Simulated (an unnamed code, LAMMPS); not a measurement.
# Molecular dynamics of a frame of liquid 67SiO2-18Na2O-15SrO (mol %) from 3300 K, run at 300 K (111 atoms), part 2 of 2

Aim: follow a frame of liquid 67SiO2-18Na2O-15SrO (mol %) from 3300 K, run at 300 K (111 atoms) for a short time with forces from DFT, then look at structure and electrons in the last frame.

unnamed code; Kohn-Sham DFT, PBE, PAW (set soft_2), plane waves.

The cell: 26 Si, 14 Na, 6 Sr and 65 O. The network of bonds at the start is that of the classical potential that made the cell. The cell was made at 3300 K but the dynamics is set to 300 K: the trajectory isn't one at 3300 K. The Brillouin zone is sampled at Γ only, in a cell whose shortest periodic width is 12 Å.

So far, density (g/cm³): step 5 (structure statistics late in the run) 2.73.

### Step 6. Single point at the last frame

The last frame is solved again with fuller output, to read the electronic structure of a thermally displaced geometry.

input.yaml

```yaml
crystal:
  lattice:
    - [11.68, 0.0, 0.0]
    - [0.0, 11.68, 0.0]
    - [0.0, 0.0, 11.68]
  atoms:
    - { symbol: Si, position: [0.57389, 0.57806, 0.80108] }
    - { symbol: Si, position: [0.00414, 0.03696, 0.41027] }
    - { symbol: Si, position: [0.21701, 0.5765, 0.39545] }
    - { symbol: Si, position: [0.58069, 0.22271, 0.33074] }
    - { symbol: Si, position: [0.43603, 0.80759, 0.12306] }
    - { symbol: Si, position: [0.68799, 0.55384, 0.57074] }
    - { symbol: Si, position: [0.98567, 0.75313, 0.11729] }
    - { symbol: Si, position: [0.2147, 0.10068, 0.03755] }
    - { symbol: Si, position: [0.47452, 0.61495, 0.42663] }
    - { symbol: Si, position: [0.90291, 0.61139, 0.46259] }
    - { symbol: Si, position: [0.0734, 0.7841, 0.35792] }
    - { symbol: Si, position: [0.6, 0.13363, 0.57335] }
    - { symbol: Si, position: [0.0958, 0.51723, 0.62723] }
    - { symbol: Si, position: [0.41006, 0.39718, 0.83751] }
    - { symbol: Si, position: [0.85785, 0.08586, 0.63393] }
    - { symbol: Si, position: [0.41111, 0.98319, 0.68036] }
    - { symbol: Si, position: [0.78346, 0.07524, 0.25713] }
    - { symbol: Si, position: [0.07692, 0.90554, 0.91589] }
    - { symbol: Si, position: [0.52089, 0.83956, 0.88869] }
    - { symbol: Si, position: [0.39572, 0.0461, 0.24139] }
    - { symbol: Si, position: [0.02665, 0.28058, 0.73361] }
    - { symbol: Si, position: [0.2702, 0.19368, 0.79277] }
    - { symbol: Si, position: [0.01634, 0.50717, 0.23159] }
    - { symbol: Si, position: [0.24583, 0.14527, 0.43061] }
    - { symbol: Si, position: [0.57607, 0.60569, 0.17806] }
    - { symbol: Si, position: [0.61347, 0.21507, 0.82369] }
    - { symbol: Na, position: [0.2801, 0.33479, 0.54876] }
    - { symbol: Na, position: [0.77293, 0.4226, 0.30556] }
    - { symbol: Na, position: [0.74651, 0.76872, 0.31276] }
    - { symbol: Na, position: [0.5222, 0.37195, 0.57412] }
    - { symbol: Na, position: [0.09456, 0.24377, 0.27035] }
    - { symbol: Na, position: [0.04905, 0.76179, 0.66209] }
    - { symbol: Na, position: [0.2128, 0.87579, 0.139] }
    - { symbol: Na, position: [0.15171, 0.02104, 0.65257] }
    - { symbol: Na, position: [0.61637, 0.95813, 0.12838] }
    - { symbol: Na, position: [0.3964, 0.60663, 0.9922] }
    - { symbol: Na, position: [0.6314, 0.35743, 0.03456] }
    - { symbol: Na, position: [0.81786, 0.4251, 0.79694] }
    - { symbol: Na, position: [0.35317, 0.87455, 0.43871] }
    - { symbol: Na, position: [0.08931, 0.51461, 0.89751] }
    - { symbol: Sr, position: [0.93178, 0.2446, 0.03373] }
    - { symbol: Sr, position: [0.31621, 0.72326, 0.73644] }
    - { symbol: Sr, position: [0.78147, 0.6725, 0.98301] }
    - { symbol: Sr, position: [0.37127, 0.35699, 0.1859] }
    - { symbol: Sr, position: [0.76961, 0.80133, 0.71138] }
    - { symbol: Sr, position: [0.76785, 0.03077, 0.92504] }
    - { symbol: O, position: [0.10853, 0.12407, 0.40619] }
    - { symbol: O, position: [0.98281, 0.58063, 0.57284] }
    - { symbol: O, position: [0.07786, 0.7809, 0.21917] }
    - { symbol: O, position: [0.08796, 0.37632, 0.64552] }
    - { symbol: O, position: [0.51217, 0.3063, 0.86842] }
    - { symbol: O, position: [0.35517, 0.5282, 0.40161] }
    - { symbol: O, position: [0.2664, 0.18621, 0.93167] }
    - { symbol: O, position: [0.5105, 0.12392, 0.25395] }
    - { symbol: O, position: [0.86478, 0.66831, 0.8033] }
    - { symbol: O, position: [0.32085, 0.32535, 0.75587] }
    - { symbol: O, position: [0.52893, 0.652, 0.3103] }
    - { symbol: O, position: [0.31699, 0.74338, 0.11885] }
    - { symbol: O, position: [0.14563, 0.53448, 0.28597] }
    - { symbol: O, position: [0.91983, 0.20527, 0.66866] }
    - { symbol: O, position: [0.73774, 0.25362, 0.86282] }
    - { symbol: O, position: [0.34237, 0.45358, 0.94104] }
    - { symbol: O, position: [0.052, 0.7792, 0.99576] }
    - { symbol: O, position: [0.51772, 0.01642, 0.59285] }
    - { symbol: O, position: [0.18692, 0.97334, 0.98979] }
    - { symbol: O, position: [0.25698, 0.25494, 0.35246] }
    - { symbol: O, position: [0.47499, 0.49578, 0.75024] }
    - { symbol: O, position: [0.92438, 0.52148, 0.35112] }
    - { symbol: O, position: [0.44214, 0.71122, 0.51693] }
    - { symbol: O, position: [0.73553, 0.10986, 0.56677] }
    - { symbol: O, position: [0.30932, 0.90614, 0.62383] }
    - { symbol: O, position: [0.72446, 0.19097, 0.31928] }
    - { symbol: O, position: [0.77341, 0.63591, 0.50636] }
    - { symbol: O, position: [0.71075, 0.5738, 0.16508] }
    - { symbol: O, position: [0.188, 0.7125, 0.39129] }
    - { symbol: O, position: [0.92471, 0.07424, 0.30099] }
    - { symbol: O, position: [0.79915, 0.11911, 0.12064] }
    - { symbol: O, position: [0.98785, 0.34383, 0.85049] }
    [... 27 atom lines left out ...]
    - { symbol: O, position: [0.3076, 0.03551, 0.3494] }
    - { symbol: O, position: [0.13667, 0.18454, 0.75761] }
    - { symbol: O, position: [0.46784, 0.88851, 0.77228] }
    - { symbol: O, position: [0.99319, 0.38808, 0.17947] }
    - { symbol: O, position: [0.17988, 0.51985, 0.51319] }
    - { symbol: O, position: [0.121, 0.17925, 0.09955] }
kpoints:
  mp_grid: { grid: [1, 1, 1] }
hamiltonian:
  xc: pbe
scf:
  occupations: { method: gaussian, width: 0.05 }
output:
  forces: true
  stress: true
  populations: true
  dos:
    method: { smearing: { sigma: 0.1 } }
    de: 0.1
    projected: { site_lists: { Na: [Na], O: [O], Si: [Si], Sr: [Sr] } }
  eigenvalues: true
  write_density: true
  write_potential: true
  volumetric_format: npy
  elf: true
```

Command:

```
$ dft run input.yaml --threads 4 --pin off --max-ram 8192MiB --backend cpu --events-out ev --progress --plain --runs-dir out
```

Elapsed: 27 s, on 4 threads of Arm Neoverse V2, shared host; peak memory 2.2 GiB.

The run gave:

| Property | Result |
| --- | --- |
| free energy | -95603.1263 eV |
| free energy per atom | -861.2894 eV/atom |
| SCF cycles | 10 |
| pressure | 1.475 GPa |
| r.m.s. force component | 1.103 eV/Å |
| longest force | 6.389 eV/Å |
| Fermi energy | 6.046 eV |
| gap (highest filled to lowest empty level) | 1.75 eV |
| spilling of the projection | 0.01148 |

Length of the force by element:

| element | coordination | atoms | mean length of the force (eV/Å) | spread | least | most |
| --- | --- | --- | --- | --- | --- | --- |
| Na | all | 14 | 0.782 | 0.318 | 0.209 | 1.41 |
| O | all | 65 | 1.52 | 0.941 | 0.299 | 6.39 |
| Si | all | 26 | 2.37 | 1.18 | 0.682 | 5.82 |
| Sr | all | 6 | 0.930 | 0.372 | 0.488 | 1.41 |

Löwdin charges by element (they lack the spilled electrons, 0.070 e an atom on average):

| element | coordination | atoms | mean charge (e) | spread | least | most |
| --- | --- | --- | --- | --- | --- | --- |
| Na | all | 14 | 0.795 | 0.0233 | 0.744 | 0.834 |
| O | all | 65 | -0.878 | 0.0964 | -1.28 | -0.767 |
| Si | all | 26 | 1.65 | 0.0571 | 1.55 | 1.74 |
| Sr | all | 6 | 1.80 | 0.0144 | 1.78 | 1.82 |

States in the cell by windows of 1 eV, zero at the Fermi level; the larger projections on atomic orbitals stand beside the total:

| from (eV) | to (eV) | total | O p | Si p |
| --- | --- | --- | --- | --- |
| -10 | -9 | 18.9 | 13.7 | 2.9 |
| -9 | -8 | 28.0 | 21.2 | 5.0 |
| -8 | -7 | 23.3 | 18.7 | 2.7 |
| -7 | -6 | 54.9 | 45.9 | 4.3 |
| -6 | -5 | 62.6 | 55.2 | 3.0 |
| -5 | -4 | 68.4 | 62.8 | 2.0 |
| -4 | -3 | 58.0 | 54.2 | 1.5 |
| -3 | -2 | 36.5 | 34.4 | 0.8 |
| -2 | -1 | 7.3 | 6.7 | 0.1 |
| -1 | 0 | 1.9 | 1.8 | 0.0 |
| 0 | 1 | 2.0 | 0.1 | 0.0 |
| 1 | 2 | 1.8 | 0.2 | 0.1 |
| 2 | 3 | 13.8 | 1.5 | 1.5 |
| 3 | 4 | 26.8 | 2.6 | 5.3 |
| 4 | 5 | 42.6 | 3.7 | 9.8 |

Between -26 and -10 eV lie 280 more states.

The stored curve holds about 640 of the 680 electrons; the rest, give or take the few that broadening carries across the Fermi level, lie in deeper levels below its range.

The levels nearest the highest filled one (over half full), pooled over k-points and spins:

| level less the highest filled one (eV) | occupation |
| --- | --- |
| -1.25 | 2 |
| -1.08 | 2 |
| -0.953 | 2 |
| -0.360 | 2 |
| -0.221 | 2 |
| 0 | 2 |
| 1.75 | 0 |
| 2.82 | 0 |
| 3.17 | 0 |
| 3.29 | 0 |
| 3.31 | 0 |
| 3.51 | 0 |

Electrostatic potential energy in the ac plane at fractional y = 0.031, with atoms of Si and Na and Sr and O within 0.2 Å of it. With pseudopotentials it is smooth inside the atoms' cores, unlike the true potential.

Ten even steps from '0' (-44 eV) to '9' (11 eV), each cell a mean:
```
999998678999999999999985100489987
799999999999999999999972000178864
999999999999999999978984000379998
999999999999999999977998656789999
999999999998899999999999988999999
999999999985578899999999998658999
999877889987544689999999996215999
998610379987411578999999997436889
998500279998644644689999987424789
998865789999888610278899988645668
899888999999999843588899999886213
788999999999999999998999999996102
357899999999999999999999999999643
004899988889999999999999999999730
004899998425899999999999999999740
457899997101688899999999988898665
889999998534445789999998754686347
999999999973000589999998511378679
999999999973000589999998643589999
999999999866445789888888888899999
999999988524788898887889999999999
999998878656999999888889999999999
999998666899999999988888899999999
999987557899999999999988767899999
```
Columns run along a (11.7 Å; values clipped at the 3rd and 97th percentile), rows up along c (11.7 Å). Atoms in or near the plane, at fractional coordinates: Si at (0.00, 0.41), Si at (0.40, 0.24), Na at (0.15, 0.65), Sr at (0.77, 0.93), O at (0.52, 0.59), O at (0.94, 0.53), O at (0.31, 0.35).

ELF in the ac plane at fractional y = 0.031, with atoms of Si and Na and Sr and O within 0.2 Å of it. It is the smooth field of the valence electrons, not physical close to the nuclei.

Values, 13 rows by 16 columns, each cell a mean:
```
0.64 0.16 0.56 0.66 0.23 0.02 0.01 0.02 0.14 0.38 0.18 0.75 0.53 0.64 0.39 0.82
0.57 0.15 0.10 0.10 0.05 0.16 0.09 0.04 0.53 0.81 0.47 0.57 0.68 0.50 0.26 0.70
0.08 0.02 0.01 0.03 0.42 0.77 0.54 0.07 0.24 0.60 0.43 0.07 0.27 0.46 0.32 0.09
0.01 0.09 0.29 0.11 0.30 0.68 0.62 0.20 0.14 0.07 0.04 0.08 0.61 0.77 0.74 0.23
0.08 0.33 0.48 0.34 0.05 0.18 0.23 0.66 0.70 0.53 0.09 0.17 0.29 0.53 0.42 0.24
0.55 0.08 0.19 0.08 0.10 0.07 0.17 0.72 0.69 0.62 0.20 0.61 0.48 0.23 0.71 0.71
0.48 0.14 0.07 0.08 0.11 0.06 0.03 0.27 0.41 0.18 0.09 0.33 0.22 0.17 0.69 0.72
0.14 0.26 0.16 0.15 0.57 0.64 0.33 0.02 0.01 0.01 0.02 0.05 0.04 0.05 0.28 0.31
0.23 0.12 0.05 0.32 0.74 0.69 0.53 0.12 0.12 0.03 0.18 0.45 0.40 0.31 0.70 0.75
0.25 0.02 0.01 0.11 0.39 0.46 0.17 0.22 0.30 0.08 0.30 0.68 0.45 0.32 0.71 0.75
0.04 0.02 0.03 0.16 0.57 0.65 0.29 0.16 0.11 0.05 0.08 0.24 0.31 0.27 0.13 0.17
0.01 0.05 0.16 0.25 0.69 0.80 0.43 0.04 0.01 0.14 0.11 0.12 0.46 0.47 0.11 0.01
0.20 0.10 0.60 0.66 0.28 0.27 0.07 0.03 0.01 0.02 0.02 0.22 0.34 0.16 0.10 0.37
```
Columns run along a (11.7 Å), rows up along c (11.7 Å). Atoms in or near the plane, at fractional coordinates: Si at (0.00, 0.41), Si at (0.40, 0.24), Na at (0.15, 0.65), Sr at (0.77, 0.93), O at (0.52, 0.59), O at (0.94, 0.53), O at (0.31, 0.35).

Mean Löwdin charges: Na +0.80, O -0.88, Si +1.65, Sr +1.80 e (they miss 1.1 % of the electrons, so they add up to more than the cell's charge).

Local excerpt of 8 atoms (numbers count through the whole input) about O92, which bears the longest force; x, y, z are measured from there.

| atom | x | y | z | distance (Å) | bonds | Löwdin charge (e) | Fx | Fy | Fz (eV/Å) |
| --- | --- | --- | --- | --- | --- | --- | --- | --- | --- |
| O92 | 0.00 | 0.00 | 0.00 | 0.00 | 3 | -1.00 | -0.85 | -4.43 | 4.53 |
| Si15 | 0.18 | 1.02 | -1.03 | 1.47 | 4 | 1.71 | 0.46 | 3.10 | -4.90 |
| Sr45 | -0.85 | -2.30 | -0.13 | 2.46 | 4 | 1.81 | -0.25 | 0.34 | 0.25 |
| O90 | 1.16 | 0.30 | -2.24 | 2.54 | 3 | -0.82 | -0.42 | 0.24 | 1.23 |
| Sr46 | -0.87 | 0.38 | 2.37 | 2.55 | 6 | 1.78 | 1.24 | -0.51 | 0.03 |
| O70 | -1.25 | 1.30 | -1.82 | 2.56 | 2 | -0.79 | 0.08 | -0.20 | -0.64 |
| O60 | 0.90 | 2.42 | -0.63 | 2.66 | 2 | -0.78 | 1.91 | 1.66 | 0.65 |
| O101 | 1.48 | -0.16 | 2.45 | 2.87 | 2 | -0.97 | -0.23 | 0.50 | -0.55 |

The column of bonds counts only the pairs O-Si within 2.16 Å, O-Na within 3.08 Å, O-Sr within 3.05 Å; other neighbours, such as metal atoms beside each other in a compound, aren't counted, and periodic images can show an atom twice.

### Step 7. Summary of results

```
mean temperature, second half                    : 756.5 K
temperature swing, second half                   : 129.2 K
mean pressure, second half                       : 1.892 GPa
free energy per atom                             : -861.2894 eV/atom
pressure                                         : 1.475 GPa
r.m.s. force component                           : 1.103 eV/Å
gap (highest filled to lowest empty level) : 1.75 eV
wall time of the 3 DFT runs                      : 40 min
```

What this shows: Over the second half of 200 fs the temperature averages 756 K, falling from about 931 to 602 K (means over the first and last quarter of that half). The mean temperature of 756 K lies well off the 300 K of the input, so the thermostat hasn't yet brought the run to equilibrium. The run spans 0.20 ps, too short for its means to be equilibrium values. 62 % of the oxygens bridge two formers (Si) and 37 % are non-bridging; 2 % join none. The highest filled and lowest empty levels differ by 1.75 eV (at Γ alone); a semilocal functional tends to put such gaps too low. In a disordered cell it changes from sample to sample and from frame to frame.

What to keep in mind: The pressure of a single frame lacks the kinetic term, about 0.73 GPa here.

[Logs are printed without paths, hosts, clocks, repeated set-up lines and the standing remarks that a program may print on its own settings, such as how far it seeks lower states.]

[Hosts, paths, dates, database ids (printed as entryN), source tags and the programs' standing remarks are cut or masked in the printed files.]
